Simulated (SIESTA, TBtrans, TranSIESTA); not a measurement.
# Transport through V chain with one Se atom in line

Aim: how much does the transmission of V chain with one Se atom in line hang on the level of theory, and what does each level cost? The current runs along the third cell vector; the first and last atoms are layers of the leads.

Calculated with SIESTA 5.4.2, TranSIESTA 5.4.2 and TBtrans 5.4.2; PBE, numerical atomic orbitals (DZP), PseudoDojo norm-conserving files converted to PSML; other levels are named step by step, in the first sound run; inputs show where later runs differ.

Most raw output is cut from this account.

### Step 1. Starting point

The cell holds 13 atoms: 12 V and 1 Se. Cell: a = 9.000 Å, b = 9.000 Å, c = 28.534 Å, α = 90.0°, β = 90.0°, γ = 90.0°. Regions: left electrode layer, 4 atoms (4 V); scattering region, 5 atoms (4 V and 1 Se); right electrode layer, 4 atoms (4 V). Vacuum lies along a and b. The structure's axis is c.

As a file:

```xyz
13
Lattice="9.0000 0.0000 0.0000 0.0000 9.0000 0.0000 0.0000 0.0000 28.5344" Properties=species:S:1:pos:R:3
V     4.5000    4.5000    1.1000
V     4.5000    4.5000    3.3000
V     4.5000    4.5000    5.5000
V     4.5000    4.5000    7.7000
V     4.5000    4.5000    9.9000
V     4.5000    4.5000   12.1000
Se    4.5000    4.5000   14.2672
V     4.5000    4.5000   16.4344
V     4.5000    4.5000   18.6344
V     4.5000    4.5000   20.8344
V     4.5000    4.5000   23.0344
V     4.5000    4.5000   25.2344
V     4.5000    4.5000   27.4344
```

### Step 2. One principal layer of the lead

The half-infinite leads enter through self-energies, which come from the Hamiltonian of one bulk principal layer. This run also gives the lead's Fermi level, to which the junction is matched.

File ELEC.fdf:

```
SystemLabel ELEC
NumberOfAtoms 4
NumberOfSpecies 2
%block ChemicalSpeciesLabel
  1 23 V
  2 34 Se
%endblock ChemicalSpeciesLabel
LatticeConstant 1.0 Ang
%block LatticeVectors
  9.000000 0.000000 0.000000
  0.000000 9.000000 0.000000
  0.000000 0.000000 8.800000
%endblock LatticeVectors
AtomicCoordinatesFormat Ang
%block AtomicCoordinatesAndAtomicSpecies
  4.500000 4.500000 1.100000 1
  4.500000 4.500000 3.300000 1
  4.500000 4.500000 5.500000 1
  4.500000 4.500000 7.700000 1
%endblock AtomicCoordinatesAndAtomicSpecies
%block DM.InitSpin
  1 2.00
  2 2.00
  3 2.00
  4 2.00
%endblock DM.InitSpin
XC.Functional GGA
XC.Authors PBE
PAO.BasisSize DZP
PAO.EnergyShift 0.01 Ry
PAO.SplitNorm 0.15
Mesh.Cutoff 300 Ry
ElectronicTemperature 300 K
Spin polarized
MaxSCFIterations 200
SCF.MustConverge true
SCF.DM.Tolerance 0.0001
SCF.H.Tolerance 0.001 eV
SCF.Mixer.Method Pulay
SCF.Mixer.Weight 0.05
SCF.Mixer.History 10
WriteMullikenPop 1
%block kgrid.MonkhorstPack
  1 0 0 0.0
  0 1 0 0.0
  0 0 36 0.0
%endblock kgrid.MonkhorstPack
Diag.ParallelOverK true
TS.HS.Save true
TS.DE.Save true
```

On the command line:

```sh
$ OMP_NUM_THREADS=1 mpirun -n 4 siesta ELEC.fdf > dzp.lead.out
```

Wall time 6.2 s (4 MPI ranks of Arm Neoverse V2, shared host); peak memory 0.85 GiB.

Numbers from this step:

- free energy: -8012.0112 eV
- Fermi energy: -3.073 eV
- orbitals: 76
- largest coupling past the next principal layer: 0 eV

SIESTA lists orbital radii in bohr. The longest on the lead's atoms, 7.34 bohr, is 3.88 Å, so two such orbitals overlap up to 7.77 Å; the nearest atoms of layers two apart are 11.00 Å apart. The projectors of the pseudopotentials let the Hamiltonian reach a little farther than the overlap.

A principal layer may touch only the next one. The stored Hamiltonian has no element past the next layer.

### Step 3. Self-consistent junction, 0 V, case PBE, DZP

This step: PBE, numerical atomic orbitals (DZP), PseudoDojo norm-conserving files converted to PSML; open system by non-equilibrium Green functions (TranSIESTA 5.4.2).

Now the junction itself. A periodic cycle gives a start, then the density is found from Green functions with open boundaries, summed on a complex contour that starts below the deepest valence shell.

File DEV.fdf:

```
SystemLabel DEV
NumberOfAtoms 13
NumberOfSpecies 2
%block ChemicalSpeciesLabel
  1 23 V
  2 34 Se
%endblock ChemicalSpeciesLabel
LatticeConstant 1.0 Ang
%block LatticeVectors
  9.000000 0.000000 0.000000
  0.000000 9.000000 0.000000
  0.000000 0.000000 28.534400
%endblock LatticeVectors
AtomicCoordinatesFormat Ang
%block AtomicCoordinatesAndAtomicSpecies
  4.500000 4.500000 1.100000 1
  4.500000 4.500000 3.300000 1
  4.500000 4.500000 5.500000 1
  4.500000 4.500000 7.700000 1
  4.500000 4.500000 9.900000 1
  4.500000 4.500000 12.100000 1
  4.500000 4.500000 14.267200 2
  4.500000 4.500000 16.434400 1
  4.500000 4.500000 18.634400 1
  4.500000 4.500000 20.834400 1
  4.500000 4.500000 23.034400 1
  4.500000 4.500000 25.234400 1
  4.500000 4.500000 27.434400 1
%endblock AtomicCoordinatesAndAtomicSpecies
%block DM.InitSpin
  1 2.00
  2 2.00
  3 2.00
  4 2.00
  5 2.00
  6 2.00
  8 2.00
  9 2.00
  10 2.00
  11 2.00
  12 2.00
  13 2.00
%endblock DM.InitSpin
XC.Functional GGA
XC.Authors PBE
PAO.BasisSize DZP
PAO.EnergyShift 0.01 Ry
PAO.SplitNorm 0.15
Mesh.Cutoff 300 Ry
ElectronicTemperature 300 K
Spin polarized
MaxSCFIterations 200
SCF.MustConverge true
SCF.DM.Tolerance 0.002
SCF.H.Tolerance 0.03 eV
TS.SCF.DM.Tolerance 0.0001
TS.SCF.H.Tolerance 2.205e-04 Ry
SCF.Mixer.Method Pulay
SCF.Mixer.Weight 0.05
SCF.Mixer.History 10
WriteMullikenPop 1
%block kgrid.MonkhorstPack
  1 0 0 0.0
  0 1 0 0.0
  0 0 6 0.0
%endblock kgrid.MonkhorstPack
%block TS.Elecs
  Left
  Right
%endblock TS.Elecs
%block TS.Elec.Left
  HS ELEC.TSHS
  DM-init bulk
  chemical-potential Left
  semi-inf-direction -A3
  electrode-position 1
  bulk true
  Eta 0.0001 eV
  Out-of-core true
  tbt.Out-of-core false
%endblock TS.Elec.Left
%block TS.Elec.Right
  HS ELEC.TSHS
  DM-init bulk
  chemical-potential Right
  semi-inf-direction +A3
  electrode-position end -1
  bulk true
  Eta 0.0001 eV
  Out-of-core true
  tbt.Out-of-core false
%endblock TS.Elec.Right
%block TS.ChemPots
  Left
  Right
%endblock TS.ChemPots
%block TS.ChemPot.Left
  mu V/2
  contour.eq
    begin
      C-Left
      T-Left
    end
%endblock TS.ChemPot.Left
%block TS.Contour.C-Left
  part circle
  from -90.0 eV + V/2 to -10 kT + V/2
  points 40
  method g-legendre
%endblock TS.Contour.C-Left
%block TS.Contour.T-Left
  part tail
  from prev to inf
  points 10
  method g-fermi
%endblock TS.Contour.T-Left
%block TS.ChemPot.Right
  mu -V/2
  contour.eq
    begin
      C-Right
      T-Right
    end
%endblock TS.ChemPot.Right
%block TS.Contour.C-Right
  part circle
  from -90.0 eV - V/2 to -10 kT - V/2
  points 40
  method g-legendre
%endblock TS.Contour.C-Right
%block TS.Contour.T-Right
  part tail
  from prev to inf
  points 10
  method g-fermi
%endblock TS.Contour.T-Right
TS.Elecs.Neglect.Principal true
TS.Contours.Eq.Pole 2.5 eV
%block TS.Contours.nEq
  neq
%endblock TS.Contours.nEq
%block TS.Contour.nEq.neq
  part line
  from -|V|/2 - 5 kT to |V|/2 + 5 kT
  delta 0.02 eV
  method mid-rule
%endblock TS.Contour.nEq.neq
SaveElectrostaticPotential true
DM.UseSaveDM true
SolutionMethod transiesta
TS.Voltage 0 eV
TS.SCF.dQ.Converge false
TS.Contours.nEq.Eta 0.005 eV
```

On the command line:

```sh
$ OMP_NUM_THREADS=1 mpirun -n 4 siesta DEV.fdf > dzp.scf0.out
```

It took 68 s on 4 MPI ranks; peak memory 1.2 GiB.

Numbers from this step:

- orbitals: 246
- excess charge of the open region: -0.047 e

Mulliken moment by atom:

| atom | Mulliken moment (μB) |
| --- | --- |
| V1 | 1.63 |
| V2 | 1.63 |
| V3 | 1.62 |
| V4 | 1.46 |
| V5 | 0.25 |
| V6 | 3.17 |
| Se7 | -0.13 |
| V8 | 3.17 |
| V9 | 0.25 |
| V10 | 1.46 |
| V11 | 1.62 |
| V12 | 1.63 |
| V13 | 1.63 |

The open region is not held to a fixed charge; it ends 0.047 electron under neutrality, which can shift levels. The largest force on an atom between the electrode layers and over 3 Å from them is 4.6 eV/Å, so this geometry lies far from its minimum at this level.

### Step 4. Transmission at zero bias, case PBE, DZP

This step: PBE, numerical atomic orbitals (DZP), PseudoDojo norm-conserving files converted to PSML; open system by non-equilibrium Green functions (TBtrans 5.4.2).

With the Hamiltonian fixed, the transmission follows on an energy grid along the real axis; no further self-consistency is needed.

File TBT.fdf:

```
TS.Voltage 0 eV
%block TBT.k
  1 0 0 0.0
  0 1 0 0.0
  0 0 1 0.0
%endblock TBT.k
%block TBT.Contour.line
  from -2.0125 eV to 2.0125 eV
  delta 0.025 eV
  method mid-rule
%endblock TBT.Contour.line
TBT.T.Bulk true
TBT.DOS.Gf true
TBT.T.Eig 3
TBT.Elecs.Eta 0.0001 eV
TBT.DOS.A true
TBT.Current.Orb true
%include DEV.fdf
```

On the command line:

```sh
$ OMP_NUM_THREADS=1 mpirun -n 4 tbtrans TBT.fdf > dzp.tbt0.out
```

It took 4.2 s on 4 MPI ranks; peak memory 0.2 GiB.

Numbers from this step:

- transmission of spin up: 0.9771
- transmission of spin down: 0.1762
- open channels, spin up: 5.996
- open channels, spin down: 3.998
- conductance: 0.5774 G₀
- thermopower: 2.641 μV/K

Each spin. Transmission against energy, zero at the Fermi level:

| energy (eV) | up | down |
| --- | --- | --- |
| -2.000 | 0.394 | 0.100 |
| -1.900 | 0.651 | 0.0869 |
| -1.800 | 1.23 | 0.0765 |
| -1.700 | 1.96 | 0.0683 |
| -1.600 | 2.34 | 0.0616 |
| -1.500 | 2.50 | 0.0559 |
| -1.400 | 2.60 | 0.0509 |
| -1.300 | 2.67 | 0.0462 |
| -1.250 | 2.68 | 0.0440 |
| -1.200 | 2.66 | 0.0421 |
| -1.100 | 2.57 | 0.0470 |
| -1.000 | 2.40 | 0.0498 |
| -0.900 | 2.17 | 0.0379 |
| -0.800 | 1.94 | 0.491 |
| -0.700 | 1.72 | 0.213 |
| -0.600 | 1.54 | 0.176 |
| -0.500 | 1.42 | 0.163 |
| -0.400 | 1.31 | 0.158 |
| -0.300 | 1.20 | 0.158 |
| -0.200 | 1.11 | 0.161 |
| -0.100 | 1.03 | 0.167 |
| 0.000 | 0.977 | 0.176 |
| 0.100 | 0.930 | 0.189 |
| 0.200 | 0.891 | 0.206 |
| 0.300 | 0.857 | 0.231 |
| 0.400 | 0.829 | 0.265 |
| 0.500 | 0.803 | 0.316 |
| 0.600 | 0.779 | 0.393 |
| 0.700 | 0.763 | 0.513 |
| 0.800 | 0.738 | 0.694 |
| 0.900 | 0.662 | 0.936 |
| 1.000 | 0.370 | 1.17 |
| 1.075 | 0.356 | 1.25 |
| 1.100 | 0.352 | 1.24 |
| 1.200 | 0.336 | 1.01 |
| 1.300 | 0.320 | 0.604 |
| 1.400 | 0.306 | 0.346 |
| 1.500 | 0.292 | 0.268 |
| 1.600 | 0.280 | 0.263 |
| 1.700 | 0.270 | 0.280 |
| 1.800 | 0.261 | 0.302 |
| 1.900 | 0.253 | 0.326 |
| 2.000 | 0.248 | 0.353 |

Mulliken DOS an atom, spin up over height of the atomic layer and energy from the Fermi level.

Ten even steps from '_' (0.02 states/eV) to '@' (3.77 states/eV), each cell a mean:
```
..______..
..______..
..______..
..______..
..______..
..______..
::..__..::
--..__..--
@@--__--@@
##==__==##
--==__==--
..++__++..
..%%__%%..
%%@@__@@%%
----__----
..::__::..
..--__--..
::--__--::
----__----
----__----
----__----
....__....
```
Columns: height of the atomic layer (Å) from 9.9 to 18.6; rows upwards: energy from the Fermi level (eV) from -2 to 2.

Mulliken DOS an atom, spin down over height of the atomic layer and energy from the Fermi level.

Ten even steps from '0' (0.01 states/eV) to '9' (1.49 states/eV), each cell a mean:
```
23032
23032
33033
75057
97079
87078
56065
44044
43034
42024
42024
41014
51015
51015
71017
81018
50005
20002
10001
10001
10001
10001
```
Columns: height of the atomic layer (Å) from 9.9 to 18.6; rows upwards: energy from the Fermi level (eV) from -2 to 2.

Each spin. Table of open channels of the lead by energy, zero at the Fermi level:

| energy (eV) | up | down |
| --- | --- | --- |
| -2.000 | 2.99 | 1.000 |
| -1.900 | 3.00 | 1.000 |
| -1.800 | 3.99 | 1.000 |
| -1.700 | 4.00 | 1.000 |
| -1.600 | 4.00 | 1.000 |
| -1.500 | 4.00 | 1.000 |
| -1.400 | 4.00 | 1.000 |
| -1.300 | 4.00 | 1.000 |
| -1.200 | 4.00 | 1.000 |
| -1.100 | 4.00 | 2.99 |
| -1.000 | 4.00 | 3.00 |
| -0.900 | 4.00 | 3.00 |
| -0.800 | 4.00 | 3.98 |
| -0.700 | 4.00 | 4.00 |
| -0.600 | 5.99 | 4.00 |
| -0.500 | 5.99 | 4.00 |
| -0.400 | 5.99 | 4.00 |
| -0.300 | 6.00 | 4.00 |
| -0.200 | 6.00 | 4.00 |
| -0.100 | 6.00 | 4.00 |
| 0.000 | 6.00 | 4.00 |
| 0.100 | 6.00 | 4.00 |
| 0.200 | 6.00 | 4.00 |
| 0.300 | 6.00 | 4.00 |
| 0.400 | 5.99 | 4.00 |
| 0.500 | 5.99 | 4.00 |
| 0.600 | 4.00 | 4.00 |
| 0.700 | 4.00 | 4.00 |
| 0.800 | 4.00 | 4.00 |
| 0.900 | 4.00 | 4.00 |
| 1.000 | 2.00 | 5.99 |
| 1.100 | 2.00 | 5.99 |
| 1.200 | 2.00 | 5.99 |
| 1.300 | 2.00 | 5.99 |
| 1.400 | 2.00 | 5.99 |
| 1.500 | 2.00 | 5.99 |
| 1.600 | 2.00 | 5.98 |
| 1.700 | 2.00 | 4.00 |
| 1.800 | 2.00 | 4.00 |
| 1.900 | 2.00 | 4.00 |
| 2.000 | 2.00 | 4.00 |

The density of states has structure finer than the step of the table below, so its rows give means over 0.2 eV, whole bins alone (the curve runs from -2 to 2 eV). Peaks (eV: height): up -1.62: 5.99, -0.50: 15.9, 0.42: 10.3; down -1.20: 1.07, -0.80: 4.29, 1.18: 5.51.

Each spin; device region. The density of states by energy, zero at the Fermi level; means over each step; values in states/eV:

| energy (eV) | up | down |
| --- | --- | --- |
| -1.8 | 4.56 | 0.550 |
| -1.6 | 5.95 | 0.496 |
| -1.4 | 5.67 | 0.462 |
| -1.2 | 4.93 | 0.673 |
| -1.0 | 4.04 | 1.92 |
| -0.8 | 3.18 | 3.07 |
| -0.6 | 8.56 | 2.57 |
| -0.4 | 12.2 | 2.18 |
| -0.2 | 6.24 | 2.01 |
| 0.0 | 5.70 | 1.96 |
| 0.2 | 7.67 | 2.01 |
| 0.4 | 9.90 | 2.19 |
| 0.6 | 4.74 | 2.67 |
| 0.8 | 2.67 | 3.40 |
| 1.0 | 1.78 | 4.71 |
| 1.2 | 1.43 | 5.33 |
| 1.4 | 1.60 | 3.73 |
| 1.6 | 1.77 | 2.22 |
| 1.8 | 1.85 | 1.94 |

The eigenchannel transmission by energy, zero at the Fermi level:

| energy (eV) | channel 1 up | channel 2 up | channel 3 up | channel 1 down | channel 2 down | channel 3 down |
| --- | --- | --- | --- | --- | --- | --- |
| -2.0000 | 0.352 | 0.0214 | 0.0214 | 0.100 | 6.1e-13 | 6.1e-13 |
| -1.7500 | 0.643 | 0.643 | 0.338 | 0.0722 | 3.2e-12 | 3.2e-12 |
| -1.5000 | 0.994 | 0.994 | 0.509 | 0.0559 | 5.9e-11 | 5.9e-11 |
| -1.2500 | 0.984 | 0.984 | 0.703 | 0.0440 | 1.3e-7 | 1.3e-7 |
| -1.0000 | 0.826 | 0.826 | 0.743 | 0.0303 | 0.00975 | 0.00975 |
| -0.7500 | 0.720 | 0.551 | 0.551 | 0.250 | 0.00908 | 0.00908 |
| -0.5000 | 0.679 | 0.351 | 0.351 | 0.143 | 0.0100 | 0.0100 |
| -0.2500 | 0.631 | 0.244 | 0.244 | 0.133 | 0.0130 | 0.0130 |
| 0.0000 | 0.577 | 0.190 | 0.190 | 0.137 | 0.0196 | 0.0196 |
| 0.2500 | 0.522 | 0.167 | 0.167 | 0.147 | 0.0351 | 0.0351 |
| 0.5000 | 0.467 | 0.163 | 0.163 | 0.162 | 0.0766 | 0.0766 |
| 0.7500 | 0.415 | 0.168 | 0.168 | 0.207 | 0.207 | 0.179 |
| 1.0000 | 0.367 | 0.00288 | 1.2e-7 | 0.483 | 0.483 | 0.197 |
| 1.2500 | 0.324 | 0.00343 | 2.7e-9 | 0.292 | 0.292 | 0.210 |
| 1.5000 | 0.288 | 0.00401 | 2.4e-8 | 0.223 | 0.0258 | 0.00949 |
| 1.7500 | 0.261 | 0.00423 | 2.0e-9 | 0.252 | 0.0382 | 6.3e-6 |
| 2.0000 | 0.245 | 0.00319 | 4.9e-10 | 0.314 | 0.0389 | 1.6e-5 |

The conductance is 0.577 G0. The largest eigenchannels at the Fermi level pass 0.58, 0.19, 0.19, 0.14, 0.020 and 0.020. By hand: With G0 = 2e²/h = 77.48 µS, G = 0.577 × 77.48 µS = 44.7 µS, a resistance of 22.4 kΩ. Mott's formula S = −(π²k²T/3e) d ln T/dE has the factor 7.33 µV/K × eV at 300 K; T(−0.05 eV) = 1.176 and T(+0.05 eV) = 1.134 give a slope of -0.358 per eV and S ≈ 2.63 µV/K, against 2.64 from the full integral.

### Step 5. The junction at zero bias

This step: PBE, numerical atomic orbitals (DZP), PseudoDojo norm-conserving files converted to PSML; periodic run of the junction (SIESTA 5.4.2).

Changed here: periodic cell. A periodic run needs no contour and no self-energies in its cycle; at zero bias it agrees with the open one where the leads screen well.

Edit DEV.fdf of step 3 so:

```diff
@@ -53,6 +53,4 @@
 SCF.MustConverge true
-SCF.DM.Tolerance 0.002
-SCF.H.Tolerance 0.03 eV
-TS.SCF.DM.Tolerance 0.0001
-TS.SCF.H.Tolerance 2.205e-04 Ry
+SCF.DM.Tolerance 0.0001
+SCF.H.Tolerance 0.001 eV
 SCF.Mixer.Method Pulay
@@ -149,5 +147,3 @@
 DM.UseSaveDM true
-SolutionMethod transiesta
-TS.Voltage 0 eV
-TS.SCF.dQ.Converge false
-TS.Contours.nEq.Eta 0.005 eV
+SolutionMethod diagon
+TS.HS.Save true
```

On the command line:

```sh
$ OMP_NUM_THREADS=1 mpirun -n 4 siesta DEV.fdf > periodic.scf0.out
```

Run time: 3.1 min. Hardware: 4 MPI ranks; peak memory 1.2 GiB.

The run stopped without converging, so none of its numbers is a property of the system.

The cycle did not settle within its cap; gentler mixing or a higher electronic temperature are the usual first tries.

### Step 6. Self-consistent junction, 0 V, case two zetas on s and p semicore shells

This step: PBE, numerical atomic orbitals (DZP), PseudoDojo norm-conserving files converted to PSML; open system by non-equilibrium Green functions (TranSIESTA 5.4.2).

Changed here: two zetas on s and p semicore shells. A second zeta on the semicore shells lowers the energy and can shift d bands. The electrode was run again at this level first.

Edit DEV.fdf of step 5 so:

```diff
@@ -53,4 +53,6 @@
 SCF.MustConverge true
-SCF.DM.Tolerance 0.0001
-SCF.H.Tolerance 0.001 eV
+SCF.DM.Tolerance 0.002
+SCF.H.Tolerance 0.03 eV
+TS.SCF.DM.Tolerance 0.0001
+TS.SCF.H.Tolerance 2.205e-04 Ry
 SCF.Mixer.Method Pulay
@@ -59,2 +61,13 @@
 WriteMullikenPop 1
+%block PAO.Basis
+V 4
+  n=3 0 2
+    0.0 0.0
+  n=4 0 2 P 1
+    0.0 0.0
+  n=3 1 2
+    0.0 0.0
+  n=3 2 2
+    0.0 0.0
+%endblock PAO.Basis
 %block kgrid.MonkhorstPack
@@ -147,3 +160,5 @@
 DM.UseSaveDM true
-SolutionMethod diagon
-TS.HS.Save true
+SolutionMethod transiesta
+TS.Voltage 0 eV
+TS.SCF.dQ.Converge false
+TS.Contours.nEq.Eta 0.005 eV
```

On the command line:

```sh
$ OMP_NUM_THREADS=1 mpirun -n 4 siesta DEV.fdf > semicore.scf0.out
```

The job ended after 79 s (4 MPI ranks; peak memory 1.2 GiB).

Mulliken moment by atom:

| atom | Mulliken moment (μB) |
| --- | --- |
| V1 | 1.62 |
| V2 | 1.62 |
| V3 | 1.59 |
| V4 | 1.30 |
| V5 | 0.10 |
| V6 | 3.19 |
| Se7 | -0.12 |
| V8 | 3.19 |
| V9 | 0.10 |
| V10 | 1.30 |
| V11 | 1.59 |
| V12 | 1.62 |
| V13 | 1.62 |

The open region is not held to a fixed charge; it ends 0.091 electron under neutrality, which can shift levels. The largest force on an atom between the electrode layers and over 3 Å from them is 4.5 eV/Å, so this geometry lies far from its minimum at this level.

### Step 7. Transmission at zero bias, case two zetas on s and p semicore shells

This step: PBE, numerical atomic orbitals (DZP), PseudoDojo norm-conserving files converted to PSML; open system by non-equilibrium Green functions (TBtrans 5.4.2).

TBT.fdf is that of step 4.

On the command line:

```sh
$ OMP_NUM_THREADS=1 mpirun -n 4 tbtrans TBT.fdf > semicore.tbt0.out
```

Elapsed: 6.7 s, on 4 MPI ranks; peak memory 0.21 GiB.

Each spin. The transmission by energy, zero at the Fermi level:

| energy (eV) | up | down |
| --- | --- | --- |
| -2.000 | 0.421 | 0.0374 |
| -1.900 | 0.855 | 0.0329 |
| -1.800 | 1.65 | 0.0294 |
| -1.700 | 2.26 | 0.0265 |
| -1.600 | 2.46 | 0.0242 |
| -1.500 | 2.57 | 0.0221 |
| -1.400 | 2.66 | 0.0200 |
| -1.300 | 2.69 | 0.0186 |
| -1.200 | 2.62 | 0.0154 |
| -1.100 | 2.46 | 0.0140 |
| -1.000 | 2.23 | 0.0114 |
| -0.900 | 1.98 | 0.617 |
| -0.875 | 1.92 | 0.880 |
| -0.800 | 1.74 | 0.113 |
| -0.700 | 1.55 | 0.109 |
| -0.600 | 1.41 | 0.103 |
| -0.500 | 1.32 | 0.101 |
| -0.400 | 1.20 | 0.102 |
| -0.300 | 1.11 | 0.106 |
| -0.200 | 1.04 | 0.112 |
| -0.100 | 0.977 | 0.121 |
| 0.000 | 0.928 | 0.133 |
| 0.100 | 0.886 | 0.149 |
| 0.200 | 0.849 | 0.172 |
| 0.300 | 0.817 | 0.205 |
| 0.400 | 0.787 | 0.256 |
| 0.500 | 0.760 | 0.342 |
| 0.600 | 0.737 | 0.493 |
| 0.700 | 0.718 | 0.758 |
| 0.800 | 0.688 | 1.15 |
| 0.900 | 0.613 | 1.47 |
| 0.950 | 0.511 | 1.50 |
| 1.000 | 0.359 | 1.42 |
| 1.100 | 0.341 | 0.918 |
| 1.200 | 0.323 | 0.462 |
| 1.300 | 0.307 | 0.302 |
| 1.400 | 0.292 | 0.269 |
| 1.500 | 0.278 | 0.272 |
| 1.600 | 0.266 | 0.286 |
| 1.700 | 0.255 | 0.309 |
| 1.800 | 0.246 | 0.338 |
| 1.900 | 0.238 | 0.373 |
| 2.000 | 0.232 | 0.413 |

The conductance is 0.531 G0, 8.1 % under that of the case PBE, DZP. The largest eigenchannels at the Fermi level pass 0.58, 0.16, 0.16, 0.10, 0.015 and 0.015.

### Step 8. The junction at zero bias, case basis DZ

This step: PBE, numerical atomic orbitals (DZ), PseudoDojo norm-conserving files converted to PSML; open system by non-equilibrium Green functions (TranSIESTA 5.4.2).

Changed here: basis DZ. A smaller basis is cheaper as a rule and a larger one more complete; the conductance shows what that is worth. The electrode was run again at this level first.

Edit DEV.fdf of step 6 so:

```diff
@@ -45,3 +45,3 @@
 XC.Authors PBE
-PAO.BasisSize DZP
+PAO.BasisSize DZ
 PAO.EnergyShift 0.01 Ry
@@ -61,13 +61,2 @@
 WriteMullikenPop 1
-%block PAO.Basis
-V 4
-  n=3 0 2
-    0.0 0.0
-  n=4 0 2 P 1
-    0.0 0.0
-  n=3 1 2
-    0.0 0.0
-  n=3 2 2
-    0.0 0.0
-%endblock PAO.Basis
 %block kgrid.MonkhorstPack
```

On the command line:

```sh
$ OMP_NUM_THREADS=1 mpirun -n 4 siesta DEV.fdf > dz.scf0.out
```

It took 38 s on 4 MPI ranks; peak memory 1.2 GiB.

Mulliken moment by atom:

| atom | Mulliken moment (μB) |
| --- | --- |
| V1 | 1.65 |
| V2 | 1.65 |
| V3 | 1.66 |
| V4 | 1.62 |
| V5 | 0.72 |
| V6 | 2.90 |
| Se7 | -0.15 |
| V8 | 2.90 |
| V9 | 0.72 |
| V10 | 1.62 |
| V11 | 1.66 |
| V12 | 1.65 |
| V13 | 1.65 |

The open region is not held to a fixed charge; it ends 0.0056 electron over neutrality, which is small. The largest force on an atom between the electrode layers and over 3 Å from them is 4.3 eV/Å, so this geometry lies far from its minimum at this level.

(Continued in part 2 of 2.)

[Logs are printed without paths, hosts, clocks, repeated set-up lines and the standing remarks that a program may print on its own settings, such as how far it seeks lower states.]

[Hosts, paths, dates, database ids (printed as entryN), source tags and the programs' standing remarks are cut or masked in the printed files.]
